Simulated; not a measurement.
# The 1T-SiSe2 bilayer (AA) between two gates, part 3 of 4

Aim: charge, voltage and capacitance of the 1T-SiSe2 bilayer (AA) in a field-effect set-up.

Plane-wave DFT, LDA, built-in PAW.

So far. Step 7 (Gated layer, added electrons -3×10¹³ per cm², start …): Against the uncharged case this takes -1.22 V.

## Step 8: Gated layer, added electrons 10×10¹³ per cm²

The input, input.yaml:

```yaml
crystal:
  lattice:
    - [3.4423157592, 0.0, 0.0]
    - [-1.7211578796, 2.9811328953, 0.0]
    - [0.0, 0.0, 45.5237669331]
  atoms:
    - { symbol: Se, position: [0.6666666667, 0.3333333333, 0.4030861512] }
    - { symbol: Si, position: [0.0, 0.0, 0.4343430654] }
    - { symbol: Se, position: [0.3333333333, 0.6666666667, 0.4656473765] }
    - { symbol: Se, position: [0.6666666667, 0.3333333333, 0.5343526235] }
    - { symbol: Si, position: [0.0, 0.0, 0.5656569346] }
    - { symbol: Se, position: [0.3333333333, 0.6666666667, 0.5969138488] }
  periodic: [true, true, false]
  symmetry: { detect: true }
total_charge: -0.10262
kpoints:
  mp_grid: { grid: [36, 36, 1] }
  band_path:
    path: [[0, 0, 0], [0.5, 0, 0], [0.33333333, 0.33333333, 0], [0, 0, 0]]
    npoints: 16
hamiltonian:
  xc: lda
scf:
  occupations: { method: fermi_dirac, width: 0.05 }
  convergence: { dr2_threshold: 1.0e-10 }
output:
  forces: true
  eigenvalues: true
  dos: { projected: true, e_range: [-3, 3], de: 0.01 }
  write_potential: true
  write_density: true
  volumetric_format: npy
  elf: true
external_charges:
  - { charge: 0, barrier: 10, axis: 3, height: 30.674, sigma: 0.25 }
  - { charge: 0.05131, axis: 3, height: 32.174, sigma: 0.5 }
  - { charge: 0, barrier: 10, axis: 3, height: 14.85, sigma: 0.25 }
  - { charge: 0.05131, axis: 3, height: 13.35, sigma: 0.5 }
```

On the command line:

```console
$ dft run input.yaml --threads 4 --pin off --max-ram 12288MiB --backend cpu --events-out ev --progress --plain --runs-dir out
```

Numbers of over 12 decimals in the logs are rounded to 6 here.

Output:

```text
[...]
Crystal: 6 atoms, lattice volume = 467.165 Å³
Basis set: ecut = 420 eV, 9057 PW (Γ)
Bands: 44, of which v1, the nominal top of the filled ones, is band 36 counted from 1 (35 counted from 0)
Symmetry: 6 space group operations
k-points: 127 of 1296 (time reversal used)
[...]
--- Band table (eV; the first three rows and the last of 127) ---
  k-point 0: bands = [... 32 lower, -2.6523, -2.6523, -2.5912, -2.5912, -0.0944, 0.4587, 1.2787, 1.3328, ... 4 higher]
  k-point 1: bands = [... 32 lower, -2.6375, -2.5892, -2.5575, -2.5058, 0.0032, 0.5304, 1.3617, 1.4105, ... 4 higher]
  k-point 2: bands = [... 32 lower, -2.7471, -2.7051, -2.4454, -2.3916, 0.2479, 0.6993, 1.5437, 1.6037, ... 4 higher]
  k-point 126: bands = [... 32 lower, -4.0318, -4.0318, -3.4349, -3.4349, -0.7189, -0.0491, 2.6324, 2.6324, ... 4 higher]
[key lines of the parts left out:]
SCF converged after 11 iterations
Free energy (F): -22752.831920 eV
Fermi energy:    -1.755022 eV
```

Wall time 2.1 min (4 threads of Arm Neoverse V1, shared host); peak memory 1.9 GiB; 8.5 min of CPU time.

Running mean over a fixed 2.7 Å (it still follows the layers) of the planar mean; beyond a gate it holds the 10 eV model barrier. Table of electron's electrostatic potential energy less the Fermi level by z:

```
z (Å)  electron's electrostatic potential energy less the Fermi level (eV)
    4                                                                 11.8
    5                                                                 11.8
    6                                                                 11.8
    7                                                                 11.8
    8                                                                 11.8
    9                                                                 11.8
   10                                                                 11.8
   11                                                                 11.8
   12                                                                 11.8
   13                                                                 12.0
   14                                                                 10.6
   15                                                                 7.68
   16                                                                 4.63
   17                                                                 1.72
   18                                                                -1.99
   19                                                                -6.49
   20                                                                -7.05
   21                                                                -4.72
   22                                                               -0.161
   23                                                                0.706
   24                                                                -1.98
   25                                                                -6.51
   26                                                                -7.06
   27                                                                -4.68
   28                                                              -0.0488
   29                                                                 3.10
   30                                                                 6.13
   31                                                                 9.05
   32                                                                 11.8
   33                                                                 11.8
   34                                                                 11.8
   35                                                                 11.8
   36                                                                 11.8
   37                                                                 11.8
   38                                                                 11.8
   39                                                                 11.8
   40                                                                 11.8
   41                                                                 11.8
```

Against the uncharged case this takes +3.77 V.

## Step 9: Gated layer, added electrons -10×10¹³ per cm²

input.yaml: that of step 8 with these lines changed.

```diff
@@ -14,3 +14,3 @@
   symmetry: { detect: true }
-total_charge: -0.10262
+total_charge: 0.10262
 kpoints:
@@ -35,4 +35,4 @@
   - { charge: 0, barrier: 10, axis: 3, height: 30.674, sigma: 0.25 }
-  - { charge: 0.05131, axis: 3, height: 32.174, sigma: 0.5 }
+  - { charge: -0.05131, axis: 3, height: 32.174, sigma: 0.5 }
   - { charge: 0, barrier: 10, axis: 3, height: 14.85, sigma: 0.25 }
-  - { charge: 0.05131, axis: 3, height: 13.35, sigma: 0.5 }
+  - { charge: -0.05131, axis: 3, height: 13.35, sigma: 0.5 }
```

Output:

```text
[...]
Crystal: 6 atoms, lattice volume = 467.165 Å³
Basis set: ecut = 420 eV, 9057 PW (Γ)
Bands: 44, of which v1, the nominal top of the filled ones, is band 36 counted from 1 (35 counted from 0)
Symmetry: 6 space group operations
k-points: 127 of 1296 (time reversal used)
[...]
--- Band table (eV; the first three rows and the last of 127) ---
  k-point 0: bands = [... 32 lower, -9.6808, -9.6808, -9.6428, -9.6428, -7.0044, -6.4904, -5.7458, -5.7178, ... 4 higher]
  k-point 1: bands = [... 32 lower, -9.6751, -9.6338, -9.5936, -9.5528, -6.9078, -6.4198, -5.6631, -5.6376, ... 4 higher]
  k-point 2: bands = [... 32 lower, -9.7844, -9.7438, -9.4827, -9.4359, -6.6652, -6.2578, -5.4776, -5.4345, ... 4 higher]
  k-point 126: bands = [... 32 lower, -10.9959, -10.9959, -10.3889, -10.3889, -7.6984, -6.9940, -4.2603, -4.2603, ... 4 higher]
[key lines of the parts left out:]
SCF converged after 11 iterations
Free energy (F): -22751.697016 eV
Fermi energy:    -9.344355 eV
```

The job ended after 2.3 min (4 threads; peak memory 1.9 GiB; 9 min of CPU time).

Against the uncharged case this takes -3.82 V.

## Step 10: The series together

This step: plane-wave DFT, LDA, built-in PAW; charging by gates.

The potential behind each gate is read from every run and counted from the uncharged case.

Voltage on the gate against the layer's Fermi level, from the uncharged case, mean of the two gates. Table of gate voltage by added electrons:

| added electrons (10¹³ per cm²) | gate voltage (V) |
| --- | --- |
| -10.00 | -3.82 |
| -3.00 | -1.22 |
| -1.00 | -0.452 |
| 0.00 | 0 |
| 1.00 | 0.455 |
| 3.00 | 1.23 |
| 10.00 | 3.77 |

Charge step over voltage step between neighbouring densities. The total capacitance by added electrons:

```
added electrons (10¹³ per cm²)  total capacitance (µF/cm²)
                         -6.50                        4.32
                         -2.00                        4.15
                         -0.50                        3.54
                          0.50                        3.52
                          2.00                        4.14
                          6.50                        4.41
```

By hand: 10¹³ electrons per cm² are 0.001 e/Å², which by Gauss's law end a field of 0.181 V/Å. At 10×10¹³ holes per cm², shared by two gates, the field towards a gate is 0.905 V/Å, which over the 5 Å from the outer atoms would drop 4.52 V; the run needs 3.82 V.

## Step 11: Relaxing the charged layer, added electrons -10×10¹³ per cm²

This step: plane-wave DFT, LDA, built-in PAW.

The charge changes the bonds and the gates pull on the outer atoms, so the atoms are relaxed, with one height held.

input.yaml, the sections that differ from step 9:

```yaml
kpoints:
  mp_grid: { grid: [18, 18, 1] }
scf:
  occupations: { method: fermi_dirac, width: 0.05 }
  convergence: { dr2_threshold: 1.0e-09 }
relax:
  f_tol: 0.003
  max_steps: 50
  constraints: [{ site: 3, fix: z }]
output:
  write_potential: true
  write_density: true
  volumetric_format: npy
# crystal, total_charge, hamiltonian, external_charges: as in step 9
```

Output:

```text
[...]
Crystal: 6 atoms, lattice volume = 467.165 Å³
Basis set: ecut = 420 eV, 9057 PW (Γ)
Bands: 44, of which v1, the nominal top of the filled ones, is band 36 counted from 1 (35 counted from 0)
Symmetry: 6 space group operations
k-points: 37 of 324 (time reversal used)
[...]
SCF iter  10: F=-22751.697891 eV  HF=-22751.697891 eV  |F-HF|=1.59e-9  |Δ(HF+E_count)|=   4.79e-8  Δρ=1.50e-7  dr2=4.44e-10  ethr=1.39e-12  ⟨swp⟩=15.0  Hψ=13848  notcnv=0
SCF 1 converged in 10 iterations: F = -22751.697891 eV  dr2 = 4.44e-10
[...]
relax step   1: F+E_penalty+E_count = -22751.69789078 eV  Δ(F+E_penalty+E_count) = +0.000e0 eV  max|allowed force component| = 1.463e-1 eV/Å  Δτ_max = 0.0000 Å  (10 SCF iters, accepted)
[...]
SCF iter  10: F=-22751.700540 eV  HF=-22751.700540 eV  |F-HF|=2.00e-10  |Δ(HF+E_count)|=  8.51e-10  Δρ=1.31e-7  dr2=2.64e-10  ethr=1.39e-12  ⟨swp⟩=13.7  Hψ=12858  notcnv=0
SCF 2 converged in 10 iterations: F = -22751.700540 eV  dr2 = 2.64e-10
relax step   2: F+E_penalty+E_count = -22751.70053964 eV  Δ(F+E_penalty+E_count) = -2.649e-3 eV  max|allowed force component| = 5.910e-2 eV/Å  Δτ_max = 0.0801 Å  (10 SCF iters, accepted)
SCF iter   1: F=—  HF=-22751.701044 eV  |F-HF|=—  |Δ(HF+E_count)|=         —  Δρ=1.85e-4  dr2=1.50e-4  ethr=2.72e-6  ⟨swp⟩=3.2  Hψ=3500  notcnv=0  defer=110
[...]
SCF iter   8: F=-22751.700959 eV  HF=-22751.700959 eV  |F-HF|=2.36e-10  |Δ(HF+E_count)|=   1.82e-9  Δρ=7.14e-8  dr2=1.39e-10  ethr=1.39e-12  ⟨swp⟩=12.4  Hψ=10753  notcnv=0
SCF 3 converged in 8 iterations: F = -22751.700959 eV  dr2 = 1.39e-10
relax step   3: F+E_penalty+E_count = -22751.70095882 eV  Δ(F+E_penalty+E_count) = -4.192e-4 eV  max|allowed force component| = 8.027e-3 eV/Å  Δτ_max = 0.0083 Å  (8 SCF iters, accepted)
SCF iter   1: F=—  HF=-22751.700997 eV  |F-HF|=—  |Δ(HF+E_count)|=         —  Δρ=4.14e-5  dr2=2.59e-5  ethr=9.53e-8  ⟨swp⟩=3.1  Hψ=3368  notcnv=0  defer=110
[...]
SCF iter   7: F=-22751.700962 eV  HF=-22751.700962 eV  |F-HF|=3.27e-11  |Δ(HF+E_count)|=  4.26e-10  Δρ=9.70e-8  dr2=2.28e-10  ethr=1.39e-12  ⟨swp⟩=14.6  Hψ=13409  notcnv=0
SCF 4 converged in 7 iterations: F = -22751.700962 eV  dr2 = 2.28e-10
relax step   4: F+E_penalty+E_count = -22751.70096204 eV  Δ(F+E_penalty+E_count) = -3.224e-6 eV  max|allowed force component| = 4.527e-4 eV/Å  Δτ_max = 0.0016 Å  (7 SCF iters, accepted)
[...]
the band table was solved once a step of the walk had ended and its energy, with any forces and stress, was formed, with the checks that follow a solve (11787 applications of the Hamiltonian). They found nothing against the state; the energy, forces and stress were not computed again (output.eigenvalues in the input reference)
[...]
SCF converged after 7 iterations
Free energy (F): -22751.700962 eV
[...]
Internal energy: -22751.692283 eV  (E = F + TS)
E sigma→0 (E₀):  -22751.696623 eV
Entropy (-TS):   -0.008679 eV (-1.446 meV/atom)
Fermi energy:    -9.257881 eV
[...]
--- Forces (eV/Å), atoms and charges each counted from 1 ---
  atom   1  Se    -0.00000000    -0.00000000    -0.00005436
  atom   2  Si    -0.00000000    -0.00000000    -0.00043889
  atom   3  Se     0.00000000     0.00000000     0.00038976
  atom   4  Se    -0.00000000    -0.00000000     0.00052609
  atom   5  Si     0.00000000     0.00000000     0.00034684
  atom   6  Se     0.00000000     0.00000000    -0.00045271
  external charge   1     0.00000000     0.00000000     0.00430266
  external charge   2     0.00000000     0.00000000    -0.02321236
  external charge   3     0.00000000     0.00000000    -0.00520433
  external charge   4     0.00000000     0.00000000     0.02321250
  max |Σ_I F_I| component, the external charges' with the atoms': 5.85e-4 eV/Å
--- Band table (eV; the first three rows and the last of 37) ---
  k-point 0: bands = [... 32 lower, -9.5908, -9.5908, -9.5458, -9.5458, -6.9474, -6.4369, -5.6616, -5.6192, ... 4 higher]
  k-point 1: bands = [... 32 lower, -9.6904, -9.6581, -9.3897, -9.3441, -6.6107, -6.2004, -5.3945, -5.3416, ... 4 higher]
  k-point 2: bands = [... 32 lower, -10.2448, -10.0166, -9.2749, -9.2097, -6.1811, -6.0921, -5.3176, -5.0213, ... 4 higher]
  k-point 36: bands = [... 32 lower, -10.9201, -10.9200, -10.3586, -10.3586, -7.6487, -6.9957, -4.2304, -4.2303, ... 4 higher]
--- Relaxed structure (4 steps of the walk, 4 accepted, 0 SCFs on fresh bases) ---
  F+E_penalty+E_count = -22751.70096204 eV   max|allowed force component| = 4.527e-4 eV/Å
  cell:  # Å, volume = 467.1649 Å³
    - [3.442316, 0.0, 0.0]
    - [-1.721158, 2.981133, 0.0]
    - [0.0, 0.0, 45.5237669331]
  atoms:
    - { symbol: Se, position: [0.666667, 0.333333, 0.401491] }
    - { symbol: Si, position: [-1.3450341633509052e-18, 0, 0.432810] }
    - { symbol: Se, position: [0.333333, 0.666667, 0.464411] }
    - { symbol: Se, position: [0.666667, 0.333333, 0.534353] }
    - { symbol: Si, position: [1.3450821630828714e-18, 0, 0.565956] }
    - { symbol: Se, position: [0.333333, 0.666667, 0.597277] }
```

Elapsed: 89 s, on 4 threads; peak memory 1 GiB.

Step by step:

```
step  energy less that of the first step (eV)  largest force component (eV/Å)
   1                                   0.0000                          0.1463
   2                                  -0.0026                          0.0591
   3                                  -0.0031                          0.0080
   4                                  -0.0031                          0.0005
```

The run keeps the 6 symmetry operations that it works with, so distortions that break them were not tested.

The atoms that moved most (Å):

```
atom     dx     dy      dz  length
 Se1  0.000  0.000  -0.073   0.073
 Si2  0.000  0.000  -0.070   0.070
 Se3  0.000  0.000  -0.056   0.056
 Se6  0.000  0.000   0.017   0.017
 Si5  0.000  0.000   0.014   0.014
```

Final coordinates:

```cif
data_structure
_symmetry_space_group_name_H-M 'P 1'
_symmetry_Int_Tables_number 1
_cell_length_a 3.4423
_cell_length_b 3.4423
_cell_length_c 45.5238
_cell_angle_alpha 90.000
_cell_angle_beta 90.000
_cell_angle_gamma 120.000
_cell_volume 467.16
loop_
_atom_site_label
_atom_site_type_symbol
_atom_site_fract_x
_atom_site_fract_y
_atom_site_fract_z
_atom_site_occupancy
Se1 Se 0.66667 0.33333 0.40149 1
Si2 Si 0.00000 0.00000 0.43281 1
Se3 Se 0.33333 0.66667 0.46441 1
Se4 Se 0.66667 0.33333 0.53435 1
Si5 Si 0.00000 0.00000 0.56596 1
Se6 Se 0.33333 0.66667 0.59728 1
```

Numbers from this step:

| Property | Result |
| --- | --- |
| energy at zero smearing | -22751.6966 eV |
| potential beyond the upper barrier and gate, less the barrier, from the Fermi level | 9.284 eV |

The relaxation took 4 steps and lowered the energy by 0.0031 eV; the largest force on the free atoms ends at 4.5e-4 eV/Å.

(Continued in part 4 of 4.)

[Logs are printed without paths, hosts, clocks, repeated set-up lines and the standing remarks that a program may print on its own settings, such as how far it seeks lower states.]

[Hosts, paths, dates, database ids (printed as entryN), source tags and the programs' standing remarks are cut or masked in the printed files.]

[Maps of the electrostatic potential energy from the program leave out the sawtooth potential of an applied field or a dipole correction, so their vacuum need not be flat; planar profiles and work functions include it.]
